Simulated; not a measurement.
**The 1T-SiO2 bilayer (AA) between two gates**

Aim: charge, voltage and capacitance of the 1T-SiO2 bilayer (AA) in a field-effect set-up.

Program: an electronic-structure code. Level of theory: plane-wave DFT, PBE-D3(BJ), built-in PAW. Results are calculated unless marked as measured.

**1. Starting point**

The cell holds 6 atoms: 4 O and 2 Si. Its edges and angles: a = 2.422 Å, b = 2.422 Å, c = 44.218 Å, α = 90.0°, β = 90.0°, γ = 120.0°. Regions: layer 1: 1T-SiO2, 3 atoms (2 O and 1 Si); layer 2: 1T-SiO2, 3 atoms (2 O and 1 Si). Vacuum lies along c.

**2. Relaxing the slab**

The starting cell is a guess, so the in-plane lattice and the atoms are relaxed first, with the slab cut off from its images along the normal.

File input.yaml:

```yaml
crystal:
  lattice:
    - [2.421797, 0.0, 0.0]
    - [-1.2108985, 2.0973377248, 0.0]
    - [0.0, 0.0, 44.2180799973]
  atoms:
    - { symbol: O, position: [0.6666666667, 0.3333333333, 0.4251654527] }
    - { symbol: Si, position: [0.0, 0.0, 0.4461867182] }
    - { symbol: O, position: [0.3333333333, 0.6666666667, 0.4672079837] }
    - { symbol: O, position: [0.6666666667, 0.3333333333, 0.5327920163] }
    - { symbol: Si, position: [0.0, 0.0, 0.5538132818] }
    - { symbol: O, position: [0.3333333333, 0.6666666667, 0.5748345473] }
  periodic: [true, true, false]
kpoints:
  mp_grid: { grid: [18, 18, 1] }
hamiltonian:
  xc: pbe
  dispersion: d3bj
scf:
  occupations: { method: fermi_dirac, width: 0.05 }
  convergence: { dr2_threshold: 1.0e-09 }
relax:
  f_tol: 0.004
  max_steps: 90
  cell: {}
output:
  write_potential: true
  write_density: true
  volumetric_format: npy
```

Run with:

```sh
> dft run input.yaml --threads 4 --pin off --max-ram 6144MiB --backend cpu --events-out ev --progress --plain --runs-dir out
```

Numbers of over 12 decimals in the logs are rounded to 6 here.

What it wrote:

```text
Warning: relax.cell: scf.convergence.dr2_threshold = 1e-9 eV is looser than the 2.17264894891e-10 eV advised for a relaxation that steers and ends on the stress (1e-10 eV for each atom of the cell: 6, times the square of relax.cell.stress_2d_tol = 0.05 N/m over 16.6 Å (the atoms' height at the walk's start and 5 Å past either face), 3.009e-2 GPa, over a crystal's default 0.05). What an SCF threshold leaves in a stress goes as its square root, and in the free energy as the threshold itself, and one threshold admits the most on a small cell: [figures from the program's tests cut] Set scf.convergence.dr2_threshold to 2.17264894891e-10 eV or tighter. [rest of the remark cut]
Engine: dft, aarch64-unknown-linux-gnu
Pseudopotentials: kind: paw
Pseudopotential: O, paw, valence charge 6, recommended cutoff 420 eV (normal), O.paw
Pseudopotential: Si, paw, valence charge 4, recommended cutoff 420 eV (normal), Si.paw
Functional definition: PBE
  parameter kappa = 0.804
  parameter beta = 0.066725
  exchange = pbe_x(kappa = kappa, mu = beta*pi^2/3)
  correlation = pbe_c(beta = beta)
Crystal: 6 atoms, lattice volume = 224.598 Å³
Basis set: ecut = 420 eV, 4257 PW (Γ), exchange–correlation on 36×36×600 points (8 copies of the dense FFT grid, shifted against one another)
Bands: 22, of which v1, the nominal top of the filled ones, is band 16 counted from 1 (15 counted from 0)
Symmetry: 12 space group operations
Space group: P-3m1 (ITA 164), of the structure as read, at distance tolerance 6.1e-5 Å
k-points: 37 of 324
Non-local potential: O, projectors of the file, l = 0: 2, l = 1: 2, l = 2: 1
Non-local potential: Si, projectors of the file, l = 0: 2, l = 1: 2, l = 2: 2
PAW form: soft (Blöchl's): semilocal exchange-correlation on the pseudo side does not see the compensation charge
PAW one-centre angular grid: O, 110 points (default); XC on 64 Gauss nodes
PAW one-centre angular grid: Si, 110 points (default); XC on 64 Gauss nodes
Initial density: superposition of atomic densities (neutral atoms: chi_scale 0, normalization atom), corrected by the library's trained network
Initial wavefunctions: pseudopotential atomic-orbital guess
Functional: x = pbe(κ = 0.804, μ = 0.219515), c = pbe(β = 0.066725)
SCF iter   1: F=—  HF=-3544.241917 eV  |F-HF|=—  |Δ(HF+E_count)|=         —  Δρ=5.40e-3  dr2=6.99e-2  ethr=1.77e-3  ⟨swp⟩=20.2  Hψ=10758  notcnv=0
preconditioner: auto → Resta (q_TF=auto, 1.972 Å⁻¹)  ε∞=1.5  [insulator: Δε(μ)=8.580 eV  Ē_g=19.843 eV  σ=0.050 eV  W_gap=1.00  n_scr=26 (ndim 8)  ℏωp=14.0 eV  f_vac=0.781  D(μ)=0.00/eV (n_scr^D=0)  ε∞_Penn≈1.5  vacuum switching on, ρ_ref=2.9e-2 e/Å³]
SCF iter   2: F=—  HF=-3544.222325 eV  |F-HF|=—  |Δ(HF+E_count)|=   1.96e-2  Δρ=2.13e-3  dr2=6.97e-3  ethr=2.18e-4  ⟨swp⟩=5.8  Hψ=2695  notcnv=0  defer=69
SCF iter   3: F=—  HF=-3544.221994 eV  |F-HF|=—  |Δ(HF+E_count)|=   3.31e-4  Δρ=9.59e-4  dr2=1.81e-3  ethr=2.18e-5  ⟨swp⟩=4.1  Hψ=2358  notcnv=0  defer=69
SCF iter   4: F=—  HF=-3544.222030 eV  |F-HF|=—  |Δ(HF+E_count)|=   3.59e-5  Δρ=3.39e-4  dr2=1.16e-4  ethr=5.64e-6  ⟨swp⟩=3.9  Hψ=1897  notcnv=0  defer=69
SCF iter   5: F=—  HF=-3544.222205 eV  |F-HF|=—  |Δ(HF+E_count)|=   1.75e-4  Δρ=5.40e-5  dr2=2.39e-6  ethr=3.61e-7  ⟨swp⟩=4.0  Hψ=2198  notcnv=0  defer=69
SCF iter   6: F=—  HF=-3544.222082 eV  |F-HF|=—  |Δ(HF+E_count)|=   1.23e-4  Δρ=1.28e-5  dr2=1.40e-7  ethr=7.46e-9  ⟨swp⟩=4.0  Hψ=2246  notcnv=0  defer=67
SCF iter   7: F=—  HF=-3544.222082 eV  |F-HF|=—  |Δ(HF+E_count)|=   1.53e-7  Δρ=2.93e-6  dr2=8.59e-9  ethr=4.37e-10  ⟨swp⟩=3.4  Hψ=1897  notcnv=0  defer=67
SCF iter   8: F=-3544.222082 eV  HF=-3544.222082 eV  |F-HF|=1.42e-9  |Δ(HF+E_count)|=   1.85e-8  Δρ=7.27e-7  dr2=5.32e-10  ethr=3.13e-12  ⟨swp⟩=15.5  Hψ=8657  notcnv=0
SCF 1 converged in 8 iterations: F = -3544.222082 eV  dr2 = 5.32e-10
  greatest PAW one-centre occupation: 0.877 electrons in one spin orbital (limit 2), on the O atom at site 3 (counted from 0), in its partial waves of l = 0
relax step   1: F+E_penalty+E_count = -3544.22208180 eV  Δ(F+E_penalty+E_count) = +0.000e0 eV  max|allowed force component| = 2.391e0 eV/Å  Δτ_max = 0.0000 Å  P = +98.305 N/m  Ω = 224.598 Å³  fix = [c, alpha, beta]  reactions: c +0.000 N/m  (8 SCF iters, accepted)
Crystal: 6 atoms, lattice volume = 242.035 Å³
Basis set: ecut = 420 eV, 4725 PW (Γ), exchange–correlation on 36×36×600 points (8 copies of the dense FFT grid, shifted against one another)
Initial density: handed on by an earlier stage of this run
Initial wavefunctions: those handed on with the density
iter 1 solved again at ethr=1.59e-3 eV; its pass at ethr=3.10e-3 eV (dr2=5.08e-1 eV) is discarded
SCF iter   1: F=—  HF=-3546.109283 eV  |F-HF|=—  |Δ(HF+E_count)|=         —  Δρ=1.85e-2  dr2=5.12e-1  ethr=1.59e-3  ⟨swp⟩=1.1  Hψ=8941  notcnv=0
preconditioner: auto → Resta (q_TF=auto, 1.947 Å⁻¹)  ε∞=1.5  [insulator: Δε(μ)=8.313 eV  Ē_g=19.013 eV  σ=0.050 eV  W_gap=1.00  n_scr=26 (ndim 8)  ℏωp=13.5 eV  f_vac=0.792  D(μ)=0.00/eV (n_scr^D=0)  ε∞_Penn≈1.5  vacuum switching on, ρ_ref=2.6e-2 e/Å³]
SCF iter   2: F=—  HF=-3545.983281 eV  |F-HF|=—  |Δ(HF+E_count)|=   1.26e-1  Δρ=7.96e-3  dr2=7.51e-2  ethr=1.59e-3  ⟨swp⟩=5.3  Hψ=2206  notcnv=0  defer=5
SCF iter   3: F=—  HF=-3545.977893 eV  |F-HF|=—  |Δ(HF+E_count)|=   5.39e-3  Δρ=4.14e-3  dr2=2.87e-2  ethr=2.35e-4  ⟨swp⟩=6.3  Hψ=3009  notcnv=0  defer=46
SCF iter   4: F=—  HF=-3545.973577 eV  |F-HF|=—  |Δ(HF+E_count)|=   4.32e-3  Δρ=1.24e-3  dr2=1.61e-3  ethr=8.98e-5  ⟨swp⟩=4.7  Hψ=2083  notcnv=0  defer=52
SCF iter   5: F=—  HF=-3545.973554 eV  |F-HF|=—  |Δ(HF+E_count)|=   2.23e-5  Δρ=3.00e-4  dr2=7.21e-5  ethr=5.02e-6  ⟨swp⟩=3.7  Hψ=1858  notcnv=0  defer=52
SCF iter   6: F=—  HF=-3545.973576 eV  |F-HF|=—  |Δ(HF+E_count)|=   2.15e-5  Δρ=5.15e-5  dr2=3.22e-6  ethr=2.25e-7  ⟨swp⟩=3.4  Hψ=1906  notcnv=0  defer=52
SCF iter   7: F=—  HF=-3545.973481 eV  |F-HF|=—  |Δ(HF+E_count)|=   9.48e-5  Δρ=1.46e-5  dr2=1.63e-7  ethr=1.01e-8  ⟨swp⟩=3.5  Hψ=1919  notcnv=0  defer=52
SCF iter   8: F=—  HF=-3545.973481 eV  |F-HF|=—  |Δ(HF+E_count)|=   2.27e-7  Δρ=1.85e-6  dr2=1.07e-8  ethr=5.09e-10  ⟨swp⟩=3.5  Hψ=1880  notcnv=0  defer=52
SCF iter   9: F=-3545.973481 eV  HF=-3545.973481 eV  |F-HF|=2.74e-10  |Δ(HF+E_count)|=  4.60e-10  Δρ=6.08e-7  dr2=5.08e-10  ethr=3.13e-12  ⟨swp⟩=14.7  Hψ=8186  notcnv=0
SCF 2 converged in 9 iterations: F = -3545.973481 eV  dr2 = 5.08e-10
  greatest PAW one-centre occupation: 0.873 electrons in one spin orbital (limit 2), on the O atom at site 3 (counted from 0), in its partial waves of l = 0
[...]
relax step   7: F+E_penalty+E_count = -3546.97709429 eV  Δ(F+E_penalty+E_count) = -3.257e-4 eV  max|allowed force component| = 2.174e-2 eV/Å  Δτ_max = 0.0085 Å  P = -0.005 N/m  Ω = 271.420 Å³  energy of the carried Pulay correction = -4.945e-2 eV  fix = [c, alpha, beta]  reactions: c -0.000 N/m  (7 SCF iters, accepted)
relax step   8: F+E_penalty+E_count = -3546.97707889 eV  Δ(F+E_penalty+E_count) = +1.540e-5 eV  max|allowed force component| = 8.258e-4 eV/Å  Δτ_max = 0.0029 Å  P = +0.003 N/m  Ω = 271.478 Å³  energy of the carried Pulay correction = -4.951e-2 eV  fix = [c, alpha, beta]  reactions: c +0.000 N/m  (7 SCF iters, accepted)
relax step   9: F+E_penalty+E_count = -3547.17785919 eV  Δ(F+E_penalty+E_count) = -2.008e-1 eV  max|allowed force component| = 3.490e-2 eV/Å  Δτ_max = 0.0000 Å  P = +5.518 N/m  Ω = 271.478 Å³  fix = [c, alpha, beta]  reactions: c +0.000 N/m  stress off target by 5.52e0 N/m on what of the cell is left free  SCF on the basis re-selected at this cell (its energy is not comparable with the rows above)  (7 SCF iters)
relax step  10: F+E_penalty+E_count = -3547.19148257 eV  Δ(F+E_penalty+E_count) = -1.362e-2 eV  max|allowed force component| = 1.733e-3 eV/Å  Δτ_max = 0.0073 Å  P = +0.692 N/m  Ω = 275.852 Å³  energy of the carried Pulay correction = -5.056e-3 eV  fix = [c, alpha, beta]  reactions: c +0.000 N/m  (8 SCF iters, accepted)
relax step  11: F+E_penalty+E_count = -3547.19099737 eV  Δ(F+E_penalty+E_count) = +4.852e-4 eV  max|allowed force component| = 1.817e-4 eV/Å  Δτ_max = 0.0022 Å  P = +0.021 N/m  Ω = 276.511 Å³  energy of the carried Pulay correction = -5.875e-3 eV  fix = [c, alpha, beta]  reactions: c +0.000 N/m  (7 SCF iters, accepted)
relax step  12: F+E_penalty+E_count = -3547.19714557 eV  Δ(F+E_penalty+E_count) = -6.148e-3 eV  max|allowed force component| = 1.311e-3 eV/Å  Δτ_max = 0.0000 Å  P = +0.092 N/m  Ω = 276.511 Å³  fix = [c, alpha, beta]  reactions: c +0.000 N/m  stress off target by 9.21e-2 N/m on what of the cell is left free  SCF on the basis re-selected at this cell (its energy is not comparable with the rows above)  (6 SCF iters)
relax step  13: F+E_penalty+E_count = -3547.19706058 eV  Δ(F+E_penalty+E_count) = +8.499e-5 eV  max|allowed force component| = 7.045e-5 eV/Å  Δτ_max = 0.0001 Å  P = +0.001 N/m  Ω = 276.596 Å³  energy of the carried Pulay correction = -9.041e-5 eV  fix = [c, alpha, beta]  reactions: c +0.000 N/m  (5 SCF iters, accepted)
iter 1 solved again at ethr=2.54e-7 eV; its pass at ethr=3.10e-3 eV (dr2=8.13e-5 eV) is discarded
SCF iter   1: F=—  HF=-3547.197127 eV  |F-HF|=—  |Δ(HF+E_count)|=         —  Δρ=2.77e-6  dr2=9.20e-9  ethr=2.54e-7  ⟨swp⟩=7.1  Hψ=13884  notcnv=0
eigensolver tolerance schedule: the retry pair's looser diagonalisation over-reported the residual by 8842.43 of it (diagonalisation noise at 2.64 of the residual, at the tolerance the schedule requests for it); recorded, not acted on — ethr = c·dr2/N_el stays at c = 1.0e-1
preconditioner: auto → Resta (q_TF=auto, 1.904 Å⁻¹)  ε∞=1.5  [insulator: Δε(μ)=6.447 eV  Ē_g=17.539 eV  σ=0.050 eV  W_gap=1.00  n_scr=26 (ndim 8)  ℏωp=12.6 eV  f_vac=0.783  D(μ)=0.00/eV (n_scr^D=0)  ε∞_Penn≈1.5  vacuum switching on, ρ_ref=2.2e-2 e/Å³]
SCF iter   2: F=—  HF=-3547.197178 eV  |F-HF|=—  |Δ(HF+E_count)|=   5.04e-5  Δρ=1.58e-6  dr2=7.16e-9  ethr=2.87e-11  ⟨swp⟩=6.0  Hψ=3412  notcnv=0
SCF iter   3: F=-3547.197178 eV  HF=-3547.197178 eV  |F-HF|=3.75e-10  |Δ(HF+E_count)|=   1.36e-9  Δρ=7.69e-7  dr2=7.83e-10  ethr=3.13e-12  ⟨swp⟩=20.0  Hψ=9654  notcnv=0
SCF 14 converged in 3 iterations: F = -3547.197178 eV  dr2 = 7.83e-10
relax step  14: F+E_penalty+E_count = -3547.19717778 eV  Δ(F+E_penalty+E_count) = -1.172e-4 eV  max|allowed force component| = 7.218e-5 eV/Å  Δτ_max = 0.0000 Å  P = +0.002 N/m  Ω = 276.596 Å³  fix = [c, alpha, beta]  reactions: c +0.000 N/m  stress off target by 2.15e-3 N/m on what of the cell is left free  SCF on the basis re-selected at this cell (its energy is not comparable with the rows above)  (3 SCF iters)
basis re-selected at this cell: Δ(F+E_penalty+E_count) = -1.172e-4 eV, ΔP = +0.001 N/m vs the last step (what re-selecting the basis moved, of the pressure what is left beyond the Pulay correction that the steps carried, after the strain that the cell walked since its last selection, with what the two solves' SCF thresholds leave and, on support functions, any second-order correction that the steps lacked; it is no m [...]
WARN: The output density's exchange-correlation potential varies sharply where the density is thin. Do not read a vacuum level from v_tot or v_xc, or from such a field of the output density. On a cell that repeats whose density bears no net charge and no dipole along the vacuum's axis use v_es (v_loc + v_h of the components); under efield.dipole_correction with no amplitude use v_es + v_field, which holds any externa [...]
SCF converged after 3 iterations
Free energy (F): -3547.197178 eV
Harris-Foulkes:  -3547.197178 eV  (|F-HF|=3.75e-10)
Internal energy: -3547.197178 eV  (E = F + TS)
E sigma→0 (E₀):  -3547.197178 eV
Fermi energy:    -5.506670 eV
--- Per-component energies (eV) ---
  E_band       = -509.747607
  E_kinetic    = 809.441814
  E_local      = -122964.635310  (includes V_loc(G=0)·N_el)
  E_nonlocal   = 235.897810
  E_hartree    = 61019.539442
  E_xc         = -411.856550
  E_vxc        = -479.217137  (∫ρ·V_xc dr)
  E_paw        = -1659.754572  (= ΣΔE_a)
  E_vpaw       = -150.322154  (= ΣTr[D̂ρ^β])
  E_aug_tail   = 0.010133  (compensation charges beyond the density's cutoff)
  E_ewald      = 59425.093839
  E_disp       = -0.933785  (pairwise vdW)
  E_smearing   = -0.000000  (= −TS)
  E_closure    = -0.000000  (closes the sum)
  Σ components = -3547.197178   (vs F -3547.197178, Δ=0.00e0)
--- Forces (eV/Å), atoms counted from 1 ---
  atom   1  O      0.00000000     0.00000000    -0.00005182
  atom   2  Si    -0.00000000     0.00000000    -0.00000582
  atom   3  O     -0.00000000    -0.00000000     0.00007218
  atom   4  O     -0.00000000     0.00000000    -0.00007218
  atom   5  Si     0.00000000    -0.00000000     0.00000582
  atom   6  O      0.00000000    -0.00000000     0.00005182
  max |Σ_I F_I| component: 2.71e-20 eV/Å
--- 2D stress c σ (N/m, compression-positive) ---
        0.002154      -0.000000       0.000000
        0.000000       0.002154       0.000000
        0.000000       0.000000       0.000000
  P = ½ c Tr σ = 0.0022 N/m
--- Band table (eV; the first three rows and the last of 37) ---
  k-point 0: bands = [... 12 lower, -9.8482, -9.8387, -9.8387, -9.2299, -2.3770, -1.9362 (-1.9362°), -0.4802 (-0.4802°), -0.4401 (-0.4401°), ... 2 higher]
  k-point 1: bands = [... 12 lower, -9.8390, -9.8277, -9.6817, -9.1196, -2.1670, -1.7463 (-1.7463°), -0.3401 (-0.3401°), -0.2782, ... 2 higher]
  k-point 2: bands = [... 12 lower, -9.8339, -9.8187, -9.4302, -8.9461, -1.6283 (-1.6283°), -1.2629 (-1.2629°), -0.0184 (-0.0187°), 0.0817, ... 2 higher]
  k-point 36: bands = [... 12 lower, -9.7101, -9.7101, -9.5261, -9.5261, 1.6556, 1.7464, 4.4532, 4.9532, ... 2 higher]
  ° read free of the cell's end (the report's vacuum.weakly_bound_levels)
--- Relaxed structure (11 steps of the walk, 11 accepted, 3 SCFs on fresh bases) ---
  F+E_penalty+E_count = -3547.19717778 eV   max|allowed force component| = 7.218e-5 eV/Å   (the final SCF, on the basis selected at the relaxed cell)
  cell:  # Å, volume = 276.5961 Å³
    - [2.687558, 0.0, 0.0]
    - [-1.343779, 2.327493, 0.0]
    - [0.0, 0.0, 44.2180799973]
  atoms:
    - { symbol: O, position: [0.666667, 0.333333, 0.426889] }
    - { symbol: Si, position: [0, 0, 0.447640] }
    - { symbol: O, position: [0.333333, 0.666667, 0.468354] }
    - { symbol: O, position: [0.666667, 0.333333, 0.531646] }
    - { symbol: Si, position: [0, 0, 0.552360] }
    - { symbol: O, position: [0.333333, 0.666667, 0.573111] }
```

It took 86 s on 4 threads of Arm Neoverse N1, shared host; peak memory 0.66 GiB; 5.5 min of CPU time.

Relaxation path:

```tsv
step	energy less that of the first step (eV)	largest force component (eV/Å)	volume (Å³)
1	0.0000	2.3910	224.60
2	-1.7514	1.5300	242.03
3	-2.7062	0.4574	264.75
4	-2.7509	0.0819	270.83
5	-2.7528	0.1827	270.98
6	-2.7547	0.0467	271.60
7	-2.7550	0.0217	271.42
8	-2.7550	0.0008	271.48
9*	-2.9558	0.0349	271.48
10	-2.9694	0.0017	275.85
11	-2.9689	0.0002	276.51
12*	-2.9751	0.0013	276.51
13	-2.9750	0.0001	276.60
14*	-2.9751	0.0001	276.60
```

Relaxation steps marked * repeat the geometry before them on a plane-wave basis chosen anew for their cell, so energy and pressure can jump there.

The run keeps the 12 symmetry operations that it works with, so distortions that break them were not tested.

```tsv
cell as run	before	after	change
a (Å)	2.422	2.688	+11.0 %
b (Å)	2.422	2.688	+11.0 %
```

The atoms that moved most (Å, along periodic axes as changes of fractional coordinates times the final cell, across vacuum about the mean position):

```tsv
atom	dx	dy	dz	length
O1	0.000	0.000	0.076	0.076
O6	0.000	0.000	-0.076	0.076
Si2	0.000	0.000	0.064	0.064
Si5	0.000	0.000	-0.064	0.064
O4	0.000	0.000	-0.051	0.051
O3	0.000	0.000	0.051	0.051
```

Final coordinates:

```xyz
6
Lattice="2.6876 0.0000 0.0000 -1.3438 2.3275 0.0000 0.0000 0.0000 44.2181" Properties=species:S:1:pos:R:3
O     1.3438    0.7758   18.8762
Si    0.0000    0.0000   19.7938
O     0.0000    1.5517   20.7097
O     1.3438    0.7758   23.5083
Si    0.0000    0.0000   24.4243
O     0.0000    1.5517   25.3419
```

Numbers from this step:

* gap on the k-mesh: 6.447 eV

The lattice constant a goes from 2.422 to 2.688 Å.

(Continued in part 2 of 4.)

[Logs are printed without paths, hosts, clocks, repeated set-up lines and the standing remarks that a program may print on its own settings, such as how far it seeks lower states.]

[Hosts, paths, dates, database ids (printed as entryN), source tags and the programs' standing remarks are cut or masked in the printed files.]

[Maps of the electrostatic potential energy from the program leave out the sawtooth potential of an applied field or a dipole correction, so their vacuum need not be flat; planar profiles and work functions include it.]
